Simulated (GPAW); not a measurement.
# hexane-1,6-dithiol between two Ag chains: converging a transmission, part 2 of 4

Wanted: a convergence study of zero-bias transport through hexane-1,6-dithiol between two Ag chains, with run times.

GPAW 26.7.0; GPAW LCAO, PAW setups; Landauer transmission from Green's functions with principal layers (ASE), zero bias.

So far, conductance (G₀): step 2 (the reference run) 0.00987; step 3 (energies [-3, 3, 0.2] eV) 0.0128; step 4 (energies [-3, 3, 0.1] eV) 0.0102; step 5 (energies [-3, 3, 0.025] eV) 0.00961; step 6 (energies [-3, 3, 0.0125] eV) 0.00964.

### 8. Varying the smearing: width = 0.01

Smearing helps the SCF of a metal converge, but it blurs occupations at band edges near the Fermi level.

This step: GPAW LCAO, PAW setups; Landauer transmission from Green's functions with principal layers (ASE), zero bias (GPAW 26.7.0).

run.py reads:

```python
import json
import numpy as np
from ase import Atoms
from ase.transport.calculators import TransportCalculator
from gpaw import GPAW, FermiDirac
from gpaw.lcao.tools import get_lcao_hamiltonian
from scipy.linalg import eigh

# The junction with lead layers at both ends, along the third cell vector
device = Atoms(
    ['Ag', 'Ag', 'Ag', 'Ag', 'Ag', 'Ag', 'S', 'H', 'C', 'H', 'H', 'C', 'H', 'H', 'C', 'H', 'H', 'C', 'H', 'H', 'C', 'H', 'H', 'C', 'H', 'S', 'Ag', 'Ag', 'Ag', 'Ag', 'Ag', 'Ag'],
    positions=[
        [6.24094, 5.16901, 1.33000],
        [6.24094, 5.16901, 3.99000],
        [6.24094, 5.16901, 6.65000],
        [6.24094, 5.16901, 9.31000],
        [6.24094, 5.16901, 11.97000],
        [6.24094, 5.16901, 14.63000],
        [7.47113, 5.09213, 16.73578],
        [6.33224, 6.58729, 18.22548],
        [6.68979, 5.55586, 18.30717],
        [5.82190, 4.90811, 18.46698],
        [8.55348, 6.06410, 19.28198],
        [7.68278, 5.41968, 19.45769],
        [8.04715, 4.38647, 19.52082],
        [6.66687, 6.83702, 20.73472],
        [7.03385, 5.80486, 20.78982],
        [6.16469, 5.16174, 20.97430],
        [8.89146, 6.31885, 21.76537],
        [8.02326, 5.67428, 21.94932],
        [8.39179, 4.64263, 22.00346],
        [7.00368, 7.08802, 23.21903],
        [7.37389, 6.05690, 23.28194],
        [6.50704, 5.40772, 23.45890],
        [9.23187, 6.58192, 24.26861],
        [8.36969, 5.92738, 24.43131],
        [8.73503, 4.89866, 24.51222],
        [7.59261, 6.38738, 26.00654],
        [6.24094, 5.16901, 27.63201],
        [6.24094, 5.16901, 30.29201],
        [6.24094, 5.16901, 32.95201],
        [6.24094, 5.16901, 35.61201],
        [6.24094, 5.16901, 38.27201],
        [6.24094, 5.16901, 40.93201]],
    cell=[[12.48187, 0.0, 0.0], [0.0, 10.33802, 0.0], [0.0, 0.0, 42.26201]],
    pbc=True)

# One principal layer of the lead: the first 4 atoms of the device
lead = Atoms(
    ['Ag', 'Ag', 'Ag', 'Ag'],
    positions=[
        [6.24094, 5.16901, 1.33000],
        [6.24094, 5.16901, 3.99000],
        [6.24094, 5.16901, 6.65000],
        [6.24094, 5.16901, 9.31000]],
    cell=[[12.48187, 0.0, 0.0], [0.0, 10.33802, 0.0], [0.0, 0.0, 10.64]],
    pbc=True)

settings = dict(mode='lcao', basis='dzp', xc='LDA', h=0.2,
                occupations=FermiDirac(0.01), maxiter=250,
                mixer=dict(beta=0.1, nmaxold=8, weight=100.0),
                convergence=dict(density=0.0001))
energies = np.arange(-3, 3 + 1e-9, 0.075)
eta = 0.0001
n1, n2 = 1, 1
# k and -k transmit alike, so half of the mesh across the current serves
mesh = [(i, j) for i in range(n1) for j in range(n2) if (i, j) <= (-i % n1, -j % n2)]
weights = np.array([1 if (i, j) == (-i % n1, -j % n2) else 2 for i, j in mesh]) / (n1 * n2)

# [... helper functions left out ...]
fermi_lead = ground_state(lead, (1, 1, 11), 'lead.txt')
fermi_device = ground_state(device, (1, 1, 2), 'device.txt')
# [... loop over the mesh left out, but for ...]
        # Shift the lead onto the potential of the device's first layer
        shift = ((H[:, 0, 0] - H0[:, 0, 0]) / S0[0, 0]).real.mean()
# [...]
kT = 8.617333e-5 * 300
bias = [0.1, 0.2, 0.5, 1.0, 1.5, 2.0]
# [... integrals and printing left out ...]
```

Launch:

```
$ OMP_NUM_THREADS=1 OPENBLAS_NUM_THREADS=2 python run.py
```

Log:

```text
basis functions: device 488, principal layer 108
Fermi level: lead -4.5613 eV, device -4.4693 eV; lead shifted by -0.0671 eV
largest coupling past the next layer 3.39e-05 eV, largest misfit of the first layer 0.127 eV
  E-E_F (eV)   T (one spin)  channels
    -3.000    6.9909e-01    3.0000
    -2.925    5.6190e-01    3.0000
    -2.850    5.3291e-01    3.0000
    -2.775    1.6504e-01    3.0000
    -2.700    1.7335e-02    3.0000
    -2.625    6.4407e-02    3.0000
    -2.550    1.8805e-01    3.0000
    -2.475    3.1032e-01    3.0000
    -2.400    6.6423e-01    5.0000
    -2.325    8.7902e-01    5.0000
    -2.250    4.4884e-01    5.0000
    -2.175    4.5185e-01    5.0000
    -2.100    2.2125e-01    3.0000
    -2.025    1.2847e-01    3.0000
    -1.950    7.8021e-02    3.0000
    -1.875    5.0110e-02    3.0000
[...]
2.475    8.8762e-06    1.0000
     2.550    6.0433e-06    1.0000
     2.625    3.6726e-06    1.0000
     2.700    1.8193e-06    1.0000
     2.775    5.6117e-07    1.0000
     2.850    1.1336e-08    1.0000
     2.925    3.5299e-07    1.0000
     3.000    1.9589e-06    1.0000
conductance at 300 K: 0.065775 G0 a cell; thermopower 145.5 uV/K
current from the zero-bias T(E) at 0.1 V: 0.57869 uA
current from the zero-bias T(E) at 0.2 V: 1.3061 uA
current from the zero-bias T(E) at 0.5 V: 2.0553 uA
current from the zero-bias T(E) at 1.0 V: 2.1479 uA
current from the zero-bias T(E) at 1.5 V: 2.3469 uA
current from the zero-bias T(E) at 2.0 V: 2.4883 uA
```

Run time: 5.1 min. Hardware: 2 threads of Intel Xeon Platinum 8175M at 2.50GHz (Skylake/Cascade Lake), shared host; peak memory 2.2 GiB.

This step gave:

```
conductance                                 : 0.06577 G₀
largest misfit of the first principal layer : 0.1272 eV
shift that aligns the lead                  : -0.06712 eV
transmission at the Fermi level (one spin)  : 0.02662
```

One spin. Transmission, zone mean against energy, zero at the Fermi level:

| energy (eV) | transmission, zone mean |
| --- | --- |
| -3.00 | 0.699 |
| -2.77 | 0.165 |
| -2.55 | 0.188 |
| -2.40 | 0.664 |
| -2.33 | 0.879 |
| -2.17 | 0.452 |
| -1.95 | 0.0780 |
| -1.73 | 0.0106 |
| -1.57 | 4.4e-5 |
| -1.35 | 0 |
| -1.12 | 0 |
| -0.90 | 0.00349 |
| -0.75 | 0.0193 |
| -0.53 | 0.00339 |
| -0.30 | 0.00345 |
| -0.07 | 0.437 |
| 0.00 | 0.0266 |
| 0.07 | 0.00762 |
| 0.30 | 0.00139 |
| 0.53 | 6.1e-4 |
| 0.75 | 3.6e-4 |
| 0.90 | 2.7e-4 |
| 1.12 | 1.8e-4 |
| 1.35 | 1.2e-4 |
| 1.57 | 8.1e-5 |
| 1.73 | 6.2e-5 |
| 1.95 | 4.0e-5 |
| 2.17 | 2.4e-5 |
| 2.40 | 1.2e-5 |
| 2.55 | 6.0e-6 |
| 2.77 | 5.6e-7 |
| 3.00 | 2.0e-6 |

Crossings of the lead's bands, unfolded to its shortest repeat. Open channels, zone mean against energy, zero at the Fermi level:

| energy (eV) | open channels, zone mean |
| --- | --- |
| -3.0000 | 3 |
| -2.7750 | 3 |
| -2.4750 | 3 |
| -2.2500 | 5 |
| -2.0250 | 3 |
| -1.7250 | 3 |
| -1.5000 | 0 |
| -1.2750 | 0 |
| -0.9750 | 1 |
| -0.7500 | 1 |
| -0.5250 | 1 |
| -0.2250 | 1 |
| 0.0000 | 1 |
| 0.2250 | 1 |
| 0.5250 | 1 |
| 0.7500 | 1 |
| 0.9750 | 1 |
| 1.2750 | 1 |
| 1.5000 | 1 |
| 1.7250 | 1 |
| 2.0250 | 1 |
| 2.2500 | 1 |
| 2.4750 | 1 |
| 2.7750 | 1 |
| 3.0000 | 1 |

Not self-consistent under bias; the bias window is split evenly. The current through one cell, from the zero-bias transmission by bias:

| bias (V) | current through one cell, from the zero-bias transmission (μA) |
| --- | --- |
| 0.100 | 0.579 |
| 0.200 | 1.31 |
| 0.500 | 2.06 |
| 1.000 | 2.15 |
| 1.500 | 2.35 |
| 2.000 | 2.49 |

The conductance, 0.0658 G₀, lies a factor of 6.7 above that of the base run. One computed point stands apart from its neighbours (T = 0.437 at -0.075 eV, between 0.0381 and 0.0266), which enters the thermal average.

### 9. Varying the smearing: width = 0.03

Edit run.py of step 8 so:

```diff
@@ -59,3 +59,3 @@
 settings = dict(mode='lcao', basis='dzp', xc='LDA', h=0.2,
-                occupations=FermiDirac(0.01), maxiter=250,
+                occupations=FermiDirac(0.03), maxiter=250,
                 mixer=dict(beta=0.1, nmaxold=8, weight=100.0),
```

Log:

```text
basis functions: device 488, principal layer 108
Fermi level: lead -4.5612 eV, device -4.4862 eV; lead shifted by -0.0361 eV
largest coupling past the next layer 3.39e-05 eV, largest misfit of the first layer 0.139 eV
  E-E_F (eV)   T (one spin)  channels
    -3.000    6.6430e-01    3.0000
    -2.925    5.4584e-01    3.0000
    -2.850    4.9697e-01    3.0000
    -2.775    2.2697e-01    3.0000
    -2.700    3.4221e-02    3.0000
    -2.625    3.2989e-02    3.0000
    -2.550    1.3506e-01    3.0000
    -2.475    2.6795e-01    3.0000
    -2.400    5.8511e-01    5.0000
    -2.325    9.2455e-01    5.0000
    -2.250    4.6424e-01    5.0000
    -2.175    3.1157e-01    5.0000
    -2.100    2.0908e-01    3.0000
    -2.025    1.1724e-01    3.0000
    -1.950    7.0595e-02    3.0000
    -1.875    4.4270e-02    3.0000
[...]
2.475    1.0040e-05    1.0000
     2.550    7.0089e-06    1.0000
     2.625    4.4364e-06    1.0000
     2.700    2.3737e-06    1.0000
     2.775    8.9270e-07    1.0000
     2.850    9.6256e-08    1.0000
     2.925    1.4088e-07    1.0000
     3.000    1.3020e-06    1.0000
conductance at 300 K: 0.050607 G0 a cell; thermopower 131.2 uV/K
current from the zero-bias T(E) at 0.1 V: 0.43651 uA
current from the zero-bias T(E) at 0.2 V: 0.98559 uA
current from the zero-bias T(E) at 0.5 V: 1.7182 uA
current from the zero-bias T(E) at 1.0 V: 1.8366 uA
current from the zero-bias T(E) at 1.5 V: 2.0677 uA
current from the zero-bias T(E) at 2.0 V: 2.2461 uA
```

Elapsed: 4 min, on 2 threads; peak memory 2.2 GiB.

Numbers from this step:

```
conductance                                 : 0.05061 G₀
largest misfit of the first principal layer : 0.1386 eV
shift that aligns the lead                  : -0.03614 eV
transmission at the Fermi level (one spin)  : 0.02568
```

One spin. Table of transmission, zone mean by energy, zero at the Fermi level:

| energy (eV) | transmission, zone mean |
| --- | --- |
| -3.00 | 0.664 |
| -2.77 | 0.227 |
| -2.55 | 0.135 |
| -2.40 | 0.585 |
| -2.33 | 0.925 |
| -2.17 | 0.312 |
| -1.95 | 0.0706 |
| -1.73 | 0.0138 |
| -1.57 | 8.1e-5 |
| -1.35 | 0 |
| -1.12 | 0 |
| -0.90 | 0.00483 |
| -0.75 | 0.0224 |
| -0.53 | 0.00414 |
| -0.30 | 0.00470 |
| -0.07 | 0.261 |
| 0.00 | 0.0257 |
| 0.07 | 0.00836 |
| 0.30 | 0.00156 |
| 0.53 | 6.6e-4 |
| 0.75 | 3.8e-4 |
| 0.90 | 2.8e-4 |
| 1.12 | 1.9e-4 |
| 1.35 | 1.3e-4 |
| 1.57 | 8.6e-5 |
| 1.73 | 6.6e-5 |
| 1.95 | 4.3e-5 |
| 2.17 | 2.6e-5 |
| 2.40 | 1.3e-5 |
| 2.55 | 7.0e-6 |
| 2.77 | 8.9e-7 |
| 3.00 | 1.3e-6 |

Crossings of the lead's bands, unfolded to its shortest repeat. Open channels, zone mean against energy, zero at the Fermi level:

| energy (eV) | open channels, zone mean |
| --- | --- |
| -3.00 | 3 |
| -2.77 | 3 |
| -2.55 | 3 |
| -2.40 | 5 |
| -2.17 | 5 |
| -1.95 | 3 |
| -1.73 | 3 |
| -1.57 | 1 |
| -1.35 | 0 |
| -1.12 | 0 |
| -0.90 | 1 |
| -0.75 | 1 |
| -0.53 | 1 |
| -0.30 | 1 |
| -0.07 | 1 |
| 0.00 | 1 |
| 0.07 | 1 |
| 0.30 | 1 |
| 0.53 | 1 |
| 0.75 | 1 |
| 0.90 | 1 |
| 1.12 | 1 |
| 1.35 | 1 |
| 1.57 | 1 |
| 1.73 | 1 |
| 1.95 | 1 |
| 2.17 | 1 |
| 2.40 | 1 |
| 2.55 | 1 |
| 2.77 | 1 |
| 3.00 | 1 |

Not self-consistent under bias; the bias window is split evenly. Table of current through one cell, from the zero-bias transmission by bias:

| bias (V) | current through one cell, from the zero-bias transmission (μA) |
| --- | --- |
| 0.100 | 0.437 |
| 0.200 | 0.986 |
| 0.500 | 1.72 |
| 1.000 | 1.84 |
| 1.500 | 2.07 |
| 2.000 | 2.25 |

The conductance, 0.0506 G₀, lies a factor of 5.1 above that of the base run. One computed point stands apart from its neighbours (T = 0.261 at -0.075 eV, between 0.0622 and 0.0257), which enters the thermal average.

### 10. Smearing: width = 0.2

Edit run.py of step 9 so:

```diff
@@ -59,3 +59,3 @@
 settings = dict(mode='lcao', basis='dzp', xc='LDA', h=0.2,
-                occupations=FermiDirac(0.03), maxiter=250,
+                occupations=FermiDirac(0.2), maxiter=250,
                 mixer=dict(beta=0.1, nmaxold=8, weight=100.0),
```

Log:

```text
basis functions: device 488, principal layer 108
Fermi level: lead -4.5097 eV, device -4.4092 eV; lead shifted by 0.0014 eV
largest coupling past the next layer 3.39e-05 eV, largest misfit of the first layer 0.100 eV
  E-E_F (eV)   T (one spin)  channels
    -3.000    4.1925e-01    3.0000
    -2.925    2.9920e-01    3.0000
    -2.850    1.7056e-01    3.0000
[...]
2.925    1.0263e-06    1.0000
     3.000    3.5083e-06    1.0000
conductance at 300 K: 0.0034488 G0 a cell; thermopower 37.82 uV/K
current from the zero-bias T(E) at 0.1 V: 0.027148 uA
current from the zero-bias T(E) at 0.2 V: 0.057108 uA
current from the zero-bias T(E) at 0.5 V: 0.24834 uA
current from the zero-bias T(E) at 1.0 V: 2.2218 uA
current from the zero-bias T(E) at 1.5 V: 2.4357 uA
current from the zero-bias T(E) at 2.0 V: 2.8692 uA
```

Wall time 3.8 min (2 threads); peak memory 2.2 GiB.

One spin. The transmission, zone mean by energy, zero at the Fermi level:

| energy (eV) | transmission, zone mean |
| --- | --- |
| -3.00 | 0.419 |
| -2.85 | 0.171 |
| -2.70 | 0.0222 |
| -2.55 | 0.372 |
| -2.48 | 0.988 |
| -2.33 | 0.184 |
| -2.17 | 0.0907 |
| -2.02 | 0.0264 |
| -1.88 | 0.0107 |
| -1.73 | 0.00279 |
| -1.57 | 7.4e-6 |
| -1.35 | 0 |
| -1.20 | 0 |
| -1.05 | 0.0206 |
| -0.90 | 0.0282 |
| -0.75 | 0.00846 |
| -0.60 | 0.00692 |
| -0.38 | 0.363 |
| -0.23 | 0.0158 |
| -0.07 | 0.00484 |
| 0.00 | 0.00330 |
| 0.07 | 0.00239 |
| 0.23 | 0.00138 |
| 0.38 | 8.8e-4 |
| 0.60 | 4.9e-4 |
| 0.75 | 3.6e-4 |
| 0.90 | 2.7e-4 |
| 1.05 | 2.0e-4 |
| 1.20 | 1.6e-4 |
| 1.35 | 1.3e-4 |
| 1.57 | 8.7e-5 |
| 1.73 | 6.7e-5 |
| 1.88 | 5.1e-5 |
| 2.02 | 3.7e-5 |
| 2.17 | 2.6e-5 |
| 2.33 | 1.6e-5 |
| 2.55 | 5.7e-6 |
| 2.70 | 1.3e-6 |
| 2.85 | 5.2e-8 |
| 3.00 | 3.5e-6 |

The conductance, 0.00345 G₀, lies 65 % below that of the base run.

### 11. Varying the smearing: width = 0.4

Edit run.py of step 10 so:

```diff
@@ -59,3 +59,3 @@
 settings = dict(mode='lcao', basis='dzp', xc='LDA', h=0.2,
-                occupations=FermiDirac(0.2), maxiter=250,
+                occupations=FermiDirac(0.4), maxiter=250,
                 mixer=dict(beta=0.1, nmaxold=8, weight=100.0),
```

Log:

```text
basis functions: device 488, principal layer 108
Fermi level: lead -4.3633 eV, device -4.2228 eV; lead shifted by -0.0025 eV
largest coupling past the next layer 3.38e-05 eV, largest misfit of the first layer 0.036 eV
  E-E_F (eV)   T (one spin)  channels
    -3.000    3.9882e-02    3.0000
    -2.925    4.3954e-03    3.0000
    -2.850    6.2692e-02    3.0000
[...]
2.925    3.1354e-05    2.0000
     3.000    1.2028e-03    3.0000
conductance at 300 K: 0.0012723 G0 a cell; thermopower 18.94 uV/K
current from the zero-bias T(E) at 0.1 V: 0.0098962 uA
current from the zero-bias T(E) at 0.2 V: 0.020028 uA
current from the zero-bias T(E) at 0.5 V: 0.05475 uA
current from the zero-bias T(E) at 1.0 V: 0.18537 uA
current from the zero-bias T(E) at 1.5 V: 1.91 uA
current from the zero-bias T(E) at 2.0 V: 2.2613 uA
```

The job ended after 3.9 min (2 threads; peak memory 2.2 GiB).

One spin. Transmission, zone mean against energy, zero at the Fermi level:

| energy (eV) | transmission, zone mean |
| --- | --- |
| -3.00 | 0.0399 |
| -2.85 | 0.0627 |
| -2.70 | 0.866 |
| -2.55 | 0.158 |
| -2.33 | 0.0297 |
| -2.17 | 0.0129 |
| -2.02 | 0.00486 |
| -1.88 | 2.0e-5 |
| -1.73 | 0 |
| -1.57 | 0 |
| -1.35 | 0 |
| -1.20 | 0.0402 |
| -1.05 | 0.00884 |
| -0.90 | 0.00701 |
| -0.75 | 0.0399 |
| -0.68 | 0.323 |
| -0.60 | 0.0505 |
| -0.38 | 0.00466 |
| -0.23 | 0.00244 |
| -0.07 | 0.00153 |
| 0.00 | 0.00126 |
| 0.07 | 0.00105 |
| 0.23 | 7.5e-4 |
| 0.38 | 5.5e-4 |
| 0.60 | 3.6e-4 |
| 0.75 | 2.8e-4 |
| 0.90 | 2.2e-4 |
| 1.05 | 1.7e-4 |
| 1.20 | 1.3e-4 |
| 1.35 | 1.0e-4 |
| 1.57 | 7.1e-5 |
| 1.73 | 5.4e-5 |
| 1.88 | 3.9e-5 |
| 2.02 | 2.7e-5 |
| 2.17 | 1.7e-5 |
| 2.33 | 8.8e-6 |
| 2.55 | 1.1e-6 |
| 2.70 | 2.4e-7 |
| 2.85 | 5.0e-6 |
| 3.00 | 0.00120 |

The conductance, 0.00127 G₀, lies a factor of 7.8 below that of the base run.

### 12. Convergence in the smearing

The runs and the base run on one axis.

This step: convergence of the conductance (GPAW 26.7.0).

Table of conductance by smearing:

| smearing (eV) | conductance (G₀) |
| --- | --- |
| 0.010 | 0.0658 |
| 0.030 | 0.0506 |
| 0.100 | 0.00987 |
| 0.200 | 0.00345 |
| 0.400 | 0.00127 |

(Continued in part 3 of 4.)

[Logs are printed without paths, hosts, clocks, repeated set-up lines and the standing remarks that a program may print on its own settings, such as how far it seeks lower states.]

[Hosts, paths, dates, database ids (printed as entryN), source tags and the programs' standing remarks are cut or masked in the printed files.]
